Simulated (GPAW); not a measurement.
# black phosphorene monolayer: dipole along the normal against field, fitted and tested on a withheld row

System: black phosphorene monolayer, 4 P in the cell. Cell as run: a = 4.623, b = 3.306, c = 18.111 Å, angles 90.0, 90.0, 90.0°, 4 atoms. From the study “black phosphorene monolayer in an electric field”.

Method: GPAW, PAW setups; layer in a repeated cell with vacuum, relaxation of atoms and in-plane cell; induced dipole against applied field (GPAW 26.7.0). Settings shared by all rows: cutoff 400 eV. The levels nearest the Fermi level on the mesh lie 0.902 eV apart, so the slab is gapped there: the smearing puts the Fermi level inside the gap, and from either face the ionisation energy is the work function plus 0.46 eV. Both are Kohn-Sham levels on the mesh, and semilocal gaps are too small, so the affinity tends to come out too large and the ionisation energy too small. The layer's cell and atoms come from the relaxation; spin-orbit coupling and temperature are left out.

Results; the value marked ? is withheld:

```
field (V/Å)  dipole along the normal (e·Å)
       -0.2                              ?
       -0.1                        -0.0384
      -0.05                        -0.0192
          0                         0.0004
       0.05                         0.0192
        0.1                         0.0384
        0.2                         0.0768
        0.3                         0.1152
```

Q: What dipole along the normal should the row at field = -0.2 V/Å hold? Fit a suitable law to the other rows.

**Law.** In a weak field the induced dipole is proportional to the field, so the points should lie on a straight line whose intercept is the permanent dipole. In symbols, p = c0 + c1 F, with dipole along the normal in e·Å.

**Fit.** Least squares on 7 rows: the means are 0.0714286 for F and 0.0274857 for the value; the sums about the means are Sxx = 0.119286 and Sxy = 0.0457771. So c1 = Sxy/Sxx = 0.38376 and c0 = 0.0274857 − c1 × 0.0714286 = 7.4251e-5.

```
field (V/Å)  computed       fit  computed − fit
       -0.1   -0.0384  -0.03830        -0.00010
      -0.05   -0.0192  -0.01911        -0.00009
          0    0.0004   0.00007         0.00033
       0.05    0.0192   0.01926        -0.00006
        0.1    0.0384   0.03845        -0.00005
        0.2    0.0768   0.07683        -0.00003
        0.3    0.1152   0.11520         0.00000
```

The slope, 0.384 e Å²/V, is the response of the cell; times 14.40 eV Å it is a polarisability volume α of 5.53 Å³. Over the cell's area of 15.28 Å², 4πα/A = 4.54 Å, which in a slab model is d (1 − 1/ε).

**Prediction.** At field = -0.2 V/Å the law predicts -0.07668 e·Å. The computed value is -0.0768 e·Å, 0.00012 below the prediction (0.2 % of it). The row lies beyond the fitted rows, so this is an extrapolation. The miss is about equal to the rms residual of the fit, 0.00014.

Measured cost of this study's runs, whether or not they are used above (GPAW, whole script, PBE, P, 4 atoms, k-mesh 6×8, cutoff 400 eV): 8 runs, 44 to 76 s each, on 1 thread of Arm Neoverse N1, shared host.

[Logs are printed without paths, hosts, clocks, repeated set-up lines and the standing remarks that a program may print on its own settings, such as how far it seeks lower states.]

[Hosts, paths, dates, database ids (printed as entryN), source tags and the programs' standing remarks are cut or masked in the printed files.]
